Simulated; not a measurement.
# Ir(111) with 4 thermally displaced layers, 2x2: scattering by thermal displacements, part 2 of 2

How much do lattice vibrations at 80 K scatter the electrons of Ir? Layers with random displacements are laid between perfect leads, and the resistance is followed against their length.

unnamed code; plane-wave DFT, PBE, PAW files; ballistic transport by layer matching (Landauer), zero bias; PAW set soft_1.

So far, open channels per spin nearest the Fermi level: step 2 (with 4 displaced layers) 5.78.

## Step 3: With 8 displaced layers

Each atom of 8 layers is moved at random, by amounts drawn from a normal law 0.0236 Å wide in each direction from the Debye model (420 K) at 80 K. A fresh draw is used; the growth of the resistance with length is what counts.

System of this step: Ir(111) with 8 thermally displaced layers, 2x2. The cell holds 56 atoms: 56 Ir. Cell: a = 5.430 Å, b = 5.430 Å, c = 31.073 Å, α = 87.5°, β = 92.5°, γ = 120.0°. It derives from Ir. Regions: lead, 24 atoms (24 Ir); scattering region, 32 atoms (32 Ir). The structure is stacked along c, and the current runs across the ab planes.

File input.yaml:

```yaml
crystal:
  lattice:
    - [5.4297315514, 0.0, 0.0]
    - [-2.7148657757, 4.7022854592, 0.0]
    - [-1.3574328878, 0.7837142432, 31.0335007294]
  atoms:
    - { symbol: Ir, position: [0.005952381, 0.994047619, 0.0357142857] }
    - { symbol: Ir, position: [0.005952381, 0.494047619, 0.0357142857] }
    - { symbol: Ir, position: [0.505952381, 0.994047619, 0.0357142857] }
    - { symbol: Ir, position: [0.505952381, 0.494047619, 0.0357142857] }
    - { symbol: Ir, position: [0.1845238095, 0.3154761905, 0.1071428571] }
    - { symbol: Ir, position: [0.1845238095, 0.8154761905, 0.1071428571] }
    - { symbol: Ir, position: [0.6845238095, 0.3154761905, 0.1071428571] }
    - { symbol: Ir, position: [0.6845238095, 0.8154761905, 0.1071428571] }
    - { symbol: Ir, position: [0.3630952381, 0.1369047619, 0.1785714286] }
    - { symbol: Ir, position: [0.3630952381, 0.6369047619, 0.1785714286] }
    - { symbol: Ir, position: [0.8630952381, 0.1369047619, 0.1785714286] }
    - { symbol: Ir, position: [0.8630952381, 0.6369047619, 0.1785714286] }
    - { symbol: Ir, position: [0.0528339748, 0.9648831484, 0.2502715618] }
    - { symbol: Ir, position: [0.0364909028, 0.4582278574, 0.2504988341] }
    - { symbol: Ir, position: [0.5371164887, 0.9602603795, 0.2503266395] }
    - { symbol: Ir, position: [0.5416366837, 0.4524789358, 0.2494971936] }
    - { symbol: Ir, position: [0.2156297335, 0.2736752178, 0.3227502608] }
    - { symbol: Ir, position: [0.2188764755, 0.7814443918, 0.3212320905] }
    - { symbol: Ir, position: [0.7305060572, 0.2863031338, 0.3219098356] }
    - { symbol: Ir, position: [0.7108852842, 0.7799362382, 0.3219480825] }
    - { symbol: Ir, position: [0.4018511204, 0.0978610043, 0.3942416304] }
    - { symbol: Ir, position: [0.3915345652, 0.5977545796, 0.3935676571] }
    - { symbol: Ir, position: [0.9040673132, 0.1112083413, 0.3930003925] }
    - { symbol: Ir, position: [0.8949746545, 0.5994352318, 0.3920280162] }
    - { symbol: Ir, position: [0.073486298, 0.9257068782, 0.4647273234] }
    - { symbol: Ir, position: [0.0813250195, 0.4186208808, 0.4655692124] }
    - { symbol: Ir, position: [0.580025743, 0.9305693116, 0.4639568543] }
    - { symbol: Ir, position: [0.5749436931, 0.423741061, 0.4650694821] }
    - { symbol: Ir, position: [0.2550136125, 0.2412811259, 0.5346951362] }
    - { symbol: Ir, position: [0.2512513576, 0.7464431667, 0.5364663366] }
    - { symbol: Ir, position: [0.7526555143, 0.2385492521, 0.5363776822] }
    - { symbol: Ir, position: [0.7486822994, 0.7403930261, 0.5361861771] }
    - { symbol: Ir, position: [0.4256465692, 0.0674874457, 0.6067008871] }
    - { symbol: Ir, position: [0.4348341919, 0.5650709604, 0.6072964373] }
    - { symbol: Ir, position: [0.9358169986, 0.0614931045, 0.6082226154] }
    - { symbol: Ir, position: [0.9399403677, 0.569559877, 0.6080279996] }
    - { symbol: Ir, position: [0.1186417843, 0.8911281339, 0.6786288697] }
    - { symbol: Ir, position: [0.1064626797, 0.3863249831, 0.6779866993] }
    - { symbol: Ir, position: [0.6074923128, 0.888272873, 0.6781394062] }
    - { symbol: Ir, position: [0.6060415276, 0.3816402527, 0.67877539] }
    - { symbol: Ir, position: [0.2965385953, 0.2149670488, 0.7499894267] }
    - { symbol: Ir, position: [0.2998531331, 0.7152198479, 0.7508739737] }
    - { symbol: Ir, position: [0.7845179949, 0.2144520123, 0.7502580663] }
    - { symbol: Ir, position: [0.7944864109, 0.7101465167, 0.7502908448] }
    - { symbol: Ir, position: [0.4702380952, 0.0297619048, 0.8214285714] }
    - { symbol: Ir, position: [0.4702380952, 0.5297619048, 0.8214285714] }
    - { symbol: Ir, position: [0.9702380952, 0.0297619048, 0.8214285714] }
    - { symbol: Ir, position: [0.9702380952, 0.5297619048, 0.8214285714] }
    - { symbol: Ir, position: [0.1488095238, 0.8511904762, 0.8928571429] }
    - { symbol: Ir, position: [0.1488095238, 0.3511904762, 0.8928571429] }
    - { symbol: Ir, position: [0.6488095238, 0.8511904762, 0.8928571429] }
    - { symbol: Ir, position: [0.6488095238, 0.3511904762, 0.8928571429] }
    - { symbol: Ir, position: [0.3273809524, 0.1726190476, 0.9642857143] }
    - { symbol: Ir, position: [0.3273809524, 0.6726190476, 0.9642857143] }
    - { symbol: Ir, position: [0.8273809524, 0.1726190476, 0.9642857143] }
    - { symbol: Ir, position: [0.8273809524, 0.6726190476, 0.9642857143] }
kpoints:
  mp_grid: { grid: [5, 5, 1] }
hamiltonian:
  xc: pbe
  pseudopotentials: { kind: paw, paw: { folder: soft_1 } }
scf:
  occupations: { method: fermi_dirac, width: 0.1 }
output:
  transmission:
    leads: [[0, 4]]
    kmesh: [10, 10]
    e_range: [-0.05, 0.05]
    de: 0.05
  write_potential: true
  write_density: true
  volumetric_format: npy
```

Launch:

```bash
$ dft run input.yaml --threads 8 --pin off --max-ram 15360MiB --backend cpu --events-out ev --progress --plain --runs-dir out
```

Numbers of over 12 decimals in the logs are rounded to 6 here.

The log of the run:

```text
[...]
Crystal: 56 atoms, lattice volume = 792.352 Å³
Basis set: ecut = 420 eV, 15385 PW (Γ)
Bands: 572, of which v1, the nominal top of the filled ones, is band 476 counted from 1 (475 counted from 0)
Symmetry: 1 space group operations
[...]
k-points: 13 of 25 (time reversal used)
[...]
SCF iter   1: F=—  HF=-668467.070823 eV  |F-HF|=—  |Δ(HF+E_count)|=         —  Δρ=4.95e-2  dr2=1.38e1  ethr=3.10e-3  ⟨swp⟩=5.0  Hψ=23957  notcnv=0  defer=29
[...]
SCF iter   8: F=-668462.751315 eV  HF=-668462.751315 eV  |F-HF|=2.75e-8  |Δ(HF+E_count)|=  6.98e-10  Δρ=1.02e-6  dr2=3.18e-8  ethr=1.05e-11  ⟨swp⟩=7.0  Hψ=18073  notcnv=0
SCF 1 converged in 8 iterations: F = -668462.751315 eV  dr2 = 3.18e-8
[...]
transmission: 297 of 2912 steps passed
transmission: 588 of 2912 steps passed
[...]
transmission: 2912 of 2912 steps passed
SCF converged after 8 iterations
Free energy (F): -668462.751315 eV
[...]
Internal energy: -668461.036343 eV  (E = F + TS)
E sigma→0 (E₀):  -668461.893829 eV
Entropy (-TS):   -1.714971 eV (-30.624 meV/atom)
Fermi energy:    25.824537 eV
[...]
--- Band table (eV; the first three rows and the last of 13) ---
  k-point 0: bands = [... 472 lower, 26.6768, 26.6940, 26.7008, 26.7010, 26.7053, 26.7072, 26.7095, 26.7110, ... 92 higher]
  k-point 1: bands = [... 472 lower, 26.1097, 26.1136, 26.1426, 26.1521, 26.1717, 26.1801, 26.1972, 26.2252, ... 92 higher]
  k-point 2: bands = [... 472 lower, 25.0948, 25.1262, 25.1918, 25.3058, 25.3543, 25.3824, 25.4532, 25.4757, ... 92 higher]
  k-point 12: bands = [... 472 lower, 25.7561, 25.7940, 25.8290, 25.8420, 25.8591, 25.8659, 25.8810, 25.8903, ... 92 higher]
--- Transmission ---
  basis      : 223 plane waves across, 56 finite elements along
  points     : 52, standing for a mesh of 10 x 10
[...]
channels       : 5.780000e0 a spin
[...]
junction   : crystal 0 to crystal 0, 0.70 to 29.51 Å
    transmission   : 5.512687e0 a spin
[...]
```

Run time: 16 min. Hardware: 8 threads of Arm Neoverse N1, shared host; peak memory 8.3 GiB.

This step gave:

| Quantity | Value |
| --- | --- |
| free energy | -668462.7513 eV |
| energy at zero smearing | -668461.8938 eV |
| transmission per spin nearest the Fermi level | 5.513 |
| step of the lead's potential | 2.4 meV |

Per spin. Table of transmission, zone mean by energy, zero at the Fermi level:

```
energy (eV)  transmission, zone mean
    -0.0500                     5.63
     0.0000                     5.51
     0.0500                     5.78
```

Over the solved energies the transmission per spin lies between 5.51 and 5.78, out of 5.94 channels of the lead on average (up to 6.14).

## Step 4: With 12 displaced layers

Each atom of 12 layers is moved at random, by amounts drawn from a normal law 0.0236 Å wide in each direction from the Debye model (420 K) at 80 K. A fresh draw is used; the growth of the resistance with length is what counts.

System of this step: Ir(111) with 12 thermally displaced layers, 2x2. The cell holds 72 atoms: 72 Ir. Its edges and angles: a = 5.430 Å, b = 5.430 Å, c = 39.900 Å, α = 90.0°, β = 90.0°, γ = 120.0°. It derives from Ir. Regions: lead, 24 atoms (24 Ir); scattering region, 48 atoms (48 Ir). The structure is stacked along c, and the current runs across the ab planes.

File input.yaml:

```yaml
crystal:
  lattice:
    - [5.4297315514, 0.0, 0.0]
    - [-2.7148657757, 4.7022854592, 0.0]
    - [0.0, 0.0, 39.9002152235]
  atoms:
    - { symbol: Ir, position: [0.0, 0.0, 0.0277777778] }
    - { symbol: Ir, position: [0.0, 0.5, 0.0277777778] }
    - { symbol: Ir, position: [0.5, 0.0, 0.0277777778] }
    - { symbol: Ir, position: [0.5, 0.5, 0.0277777778] }
    - { symbol: Ir, position: [0.1666666667, 0.3333333333, 0.0833333333] }
    - { symbol: Ir, position: [0.1666666667, 0.8333333333, 0.0833333333] }
    - { symbol: Ir, position: [0.6666666667, 0.3333333333, 0.0833333333] }
    - { symbol: Ir, position: [0.6666666667, 0.8333333333, 0.0833333333] }
    - { symbol: Ir, position: [0.3333333333, 0.1666666667, 0.1388888889] }
    - { symbol: Ir, position: [0.3333333333, 0.6666666667, 0.1388888889] }
    - { symbol: Ir, position: [0.8333333333, 0.1666666667, 0.1388888889] }
    - { symbol: Ir, position: [0.8333333333, 0.6666666667, 0.1388888889] }
    - { symbol: Ir, position: [0.0004872658, 0.9982000961, 0.1933205624] }
    - { symbol: Ir, position: [0.9975116771, 0.4959693887, 0.1950828299] }
    - { symbol: Ir, position: [0.4989551945, 0.0004186181, 0.1939423204] }
    - { symbol: Ir, position: [0.4977534454, 0.4999421632, 0.1935665756] }
    - { symbol: Ir, position: [0.1677065744, 0.3328013947, 0.2492992299] }
    - { symbol: Ir, position: [0.1575375733, 0.8359062235, 0.2498241254] }
    - { symbol: Ir, position: [0.6637726948, 0.3321490484, 0.2510735522] }
    - { symbol: Ir, position: [0.666667573, 0.8337677177, 0.2491211278] }
    - { symbol: Ir, position: [0.3427882777, 0.1712677503, 0.3061861228] }
    - { symbol: Ir, position: [0.3358388289, 0.671263572, 0.3057747882] }
    - { symbol: Ir, position: [0.8356148028, 0.1659034387, 0.3046844757] }
    - { symbol: Ir, position: [0.8329498671, 0.6569630942, 0.305413751] }
    - { symbol: Ir, position: [0.9964968533, 0.9947701912, 0.3614734719] }
    - { symbol: Ir, position: [0.9980345479, 0.4978091618, 0.3614183418] }
    - { symbol: Ir, position: [0.5014129921, 0.006965555, 0.3613188239] }
    - { symbol: Ir, position: [0.4930648505, 0.4902497624, 0.3603382183] }
    - { symbol: Ir, position: [0.1712598923, 0.3330795605, 0.4164993374] }
    - { symbol: Ir, position: [0.1705871573, 0.8269010132, 0.4163205381] }
    - { symbol: Ir, position: [0.6660844186, 0.336273739, 0.4162745119] }
    - { symbol: Ir, position: [0.6599777812, 0.8252837166, 0.4170977181] }
    - { symbol: Ir, position: [0.3356399171, 0.1642776988, 0.4723187575] }
    - { symbol: Ir, position: [0.3265363232, 0.6643005847, 0.4730366025] }
    - { symbol: Ir, position: [0.8397158998, 0.1782528409, 0.4717569849] }
    - { symbol: Ir, position: [0.8353632935, 0.6656862302, 0.4725566252] }
    - { symbol: Ir, position: [0.998561513, 0.997185664, 0.5272650092] }
    - { symbol: Ir, position: [0.0131218766, 0.4996121245, 0.5265859148] }
    - { symbol: Ir, position: [0.4988832648, 0.0034002816, 0.5274822687] }
    - { symbol: Ir, position: [0.5084218742, 0.5050268978, 0.5276877444] }
    - { symbol: Ir, position: [0.1620963567, 0.3282943862, 0.5829196474] }
    - { symbol: Ir, position: [0.1632887441, 0.8393732251, 0.5842734505] }
    - { symbol: Ir, position: [0.6582482585, 0.3274073459, 0.5822881283] }
    - { symbol: Ir, position: [0.6546917037, 0.8177554558, 0.5826582371] }
    - { symbol: Ir, position: [0.3380990925, 0.1649331636, 0.6393939552] }
    - { symbol: Ir, position: [0.3356244975, 0.6754961856, 0.6390066283] }
    - { symbol: Ir, position: [0.8380743336, 0.1794667433, 0.6386971234] }
    - { symbol: Ir, position: [0.8285358299, 0.6676792192, 0.6388659371] }
    - { symbol: Ir, position: [0.0023201159, 0.995378125, 0.6949200387] }
    - { symbol: Ir, position: [0.0020293085, 0.4966516345, 0.694540923] }
    - { symbol: Ir, position: [0.5022740019, 0.0117639243, 0.6940282922] }
    - { symbol: Ir, position: [0.4953597753, 0.4946549601, 0.6942398839] }
    - { symbol: Ir, position: [0.1685663287, 0.3371836966, 0.7496391974] }
    - { symbol: Ir, position: [0.1623080938, 0.8262298222, 0.7495109985] }
    - { symbol: Ir, position: [0.681246004, 0.3385550334, 0.749538172] }
    - { symbol: Ir, position: [0.6584121322, 0.8284409115, 0.7499871805] }
    - { symbol: Ir, position: [0.3316177202, 0.1629337945, 0.8047951795] }
    - { symbol: Ir, position: [0.340643303, 0.6689318108, 0.8053341828] }
    - { symbol: Ir, position: [0.8310472371, 0.1640111399, 0.8038203287] }
    - { symbol: Ir, position: [0.8311513324, 0.6612980248, 0.8049629609] }
    - { symbol: Ir, position: [0.0, 0.0, 0.8611111111] }
    - { symbol: Ir, position: [0.0, 0.5, 0.8611111111] }
    - { symbol: Ir, position: [0.5, 0.0, 0.8611111111] }
    - { symbol: Ir, position: [0.5, 0.5, 0.8611111111] }
    - { symbol: Ir, position: [0.1666666667, 0.3333333333, 0.9166666667] }
    - { symbol: Ir, position: [0.1666666667, 0.8333333333, 0.9166666667] }
    - { symbol: Ir, position: [0.6666666667, 0.3333333333, 0.9166666667] }
    - { symbol: Ir, position: [0.6666666667, 0.8333333333, 0.9166666667] }
    - { symbol: Ir, position: [0.3333333333, 0.1666666667, 0.9722222222] }
    - { symbol: Ir, position: [0.3333333333, 0.6666666667, 0.9722222222] }
    - { symbol: Ir, position: [0.8333333333, 0.1666666667, 0.9722222222] }
    - { symbol: Ir, position: [0.8333333333, 0.6666666667, 0.9722222222] }
kpoints:
  mp_grid: { grid: [5, 5, 1] }
hamiltonian:
  xc: pbe
  pseudopotentials: { kind: paw, paw: { folder: soft_1 } }
scf:
  occupations: { method: fermi_dirac, width: 0.1 }
output:
  transmission:
    leads: [[0, 4]]
    kmesh: [10, 10]
    e_range: [-0.05, 0.05]
    de: 0.05
  write_potential: true
  write_density: true
  volumetric_format: npy
```

The log of the run:

```text
[...]
Crystal: 72 atoms, lattice volume = 1018.738 Å³
Basis set: ecut = 420 eV, 19879 PW (Γ)
Bands: 735, of which v1, the nominal top of the filled ones, is band 612 counted from 1 (611 counted from 0)
Symmetry: 1 space group operations
[...]
k-points: 13 of 25 (time reversal used)
[...]
SCF iter   1: F=—  HF=-859457.488446 eV  |F-HF|=—  |Δ(HF+E_count)|=         —  Δρ=4.94e-2  dr2=1.77e1  ethr=3.10e-3  ⟨swp⟩=5.0  Hψ=30462  notcnv=0  defer=77
[...]
SCF iter   8: F=-859451.956617 eV  HF=-859451.956617 eV  |F-HF|=4.12e-8  |Δ(HF+E_count)|=   1.44e-8  Δρ=1.45e-6  dr2=5.16e-8  ethr=8.17e-12  ⟨swp⟩=6.3  Hψ=25162  notcnv=0
SCF 1 converged in 8 iterations: F = -859451.956617 eV  dr2 = 5.16e-8
[...]
transmission: 384 of 3796 steps passed
transmission: 768 of 3796 steps passed
[...]
transmission: 3796 of 3796 steps passed
SCF converged after 8 iterations
Free energy (F): -859451.956617 eV
[...]
Internal energy: -859449.770404 eV  (E = F + TS)
E sigma→0 (E₀):  -859450.863511 eV
Entropy (-TS):   -2.186212 eV (-30.364 meV/atom)
Fermi energy:    25.830844 eV
[...]
--- Band table (eV; the first three rows and the last of 13) ---
  k-point 0: bands = [... 608 lower, 26.6897, 26.6931, 26.6963, 26.6987, 26.7022, 26.7041, 26.7063, 26.7070, ... 119 higher]
  k-point 1: bands = [... 608 lower, 26.1341, 26.1507, 26.1592, 26.1631, 26.1772, 26.1836, 26.1951, 26.1978, ... 119 higher]
  k-point 2: bands = [... 608 lower, 25.1756, 25.2026, 25.2278, 25.2754, 25.2895, 25.3373, 25.3687, 25.3979, ... 119 higher]
  k-point 12: bands = [... 608 lower, 25.8224, 25.8298, 25.8434, 25.8573, 25.8602, 25.8727, 25.8787, 25.8910, ... 119 higher]
--- Transmission ---
  basis      : 223 plane waves across, 73 finite elements along
  points     : 52, standing for a mesh of 10 x 10
[...]
channels       : 6.020000e0 a spin
[...]
junction   : crystal 0 to crystal 0, 0.70 to 38.38 Å
    transmission   : 5.364446e0 a spin
[...]
```

Elapsed: 27 min, on 8 threads; peak memory 7.6 GiB.

This step gave:

```
free energy                                    : -859451.9566 eV
energy at zero smearing                        : -859450.8635 eV
Fermi energy                                   : 25.83 eV
transmission per spin nearest the Fermi level  : 5.364
open channels per spin nearest the Fermi level : 6.02
step of the lead's potential                   : 5.5 meV
```

Per spin. Table of transmission, zone mean by energy, zero at the Fermi level:

```
energy (eV)  transmission, zone mean
    -0.0500                     5.47
     0.0000                     5.36
     0.0500                     5.60
```

Over the solved energies the transmission per spin lies between 5.36 and 5.60, out of 6.06 channels of the lead on average (up to 6.26).

## Step 5: The fit

This step: plane-wave DFT, PBE, PAW files; ballistic transport by layer matching (Landauer), zero bias; resistivity from the slope of the area resistance; PAW set soft_1.

This step gave:

```
resistivity           : 2.608 µΩ cm
intercept             : -0.01350 fΩ m²
scatter about the fit : 0.002419 fΩ m²
```

Resistance, by row:

```
run  length (Å)      T  channels N  RA (fΩ m²)
 n4       8.867  5.821        5.94     0.01133
 n8       17.73  5.642        5.94     0.02932
n12        26.6   5.48        6.06     0.05758
```

Table of area resistance by length of the displaced region:

```
length of the displaced region (Å)  area resistance (fΩ m²)
                              8.87                   0.0113
                             17.73                   0.0293
                             26.60                   0.0576
```

The area resistance goes from 0.011 to 0.058 fΩ m² between 8.9 and 26.6 Å, a slope of 2.6 µΩ cm.

By hand from the end points: (0.05758 − 0.01133) fΩ m² / (26.60 − 8.87) Å = 2.6 µΩ cm, since 1 fΩ m² per Å is 1000 µΩ cm.

## Step 6: What came out

| Quantity | Value |
| --- | --- |
| resistivity from the slope | 2.61 µΩ cm |
| area resistance over 8.87 Å | 0.0113 fΩ m² |
| area resistance over 17.7 Å | 0.0293 fΩ m² |
| area resistance over 26.6 Å | 0.0576 fΩ m² |

The slope gives 2.6 µΩ cm. The points scatter by 0.0024 fΩ m² about the line, with one random draw a length in a 2x2 cell, so the slope is a rough value. The mean square of the displacements drawn is 0.78, 0.99 and 1.2 of the nominal one at the three lengths; with each resistance scaled back by that, the slope is 1.9 µΩ cm, the value used below. The lead's own channel count moves between the runs (5.94, 5.94 and 6.06), which shifts RA and the slope too. Read with a model of isotropic scattering on a spherical Fermi surface and the lead's 1.8×10¹⁵ S/m², this slope means a mean free path near 257 Å; over these lengths the model's slope is 1.20 times its bulk resistivity, which would be 1.6 µΩ cm. This far under the Debye temperature the model doesn't describe a real metal: frozen displacements count zero-point motion as scattering and turn electrons through all angles, while in the metal the short-wave phonons freeze out. Spin-orbit coupling is left out, which matters for Ir.

[Logs are printed without paths, hosts, clocks, repeated set-up lines and the standing remarks that a program may print on its own settings, such as how far it seeks lower states.]

[Hosts, paths, dates, database ids (printed as entryN), source tags and the programs' standing remarks are cut or masked in the printed files.]
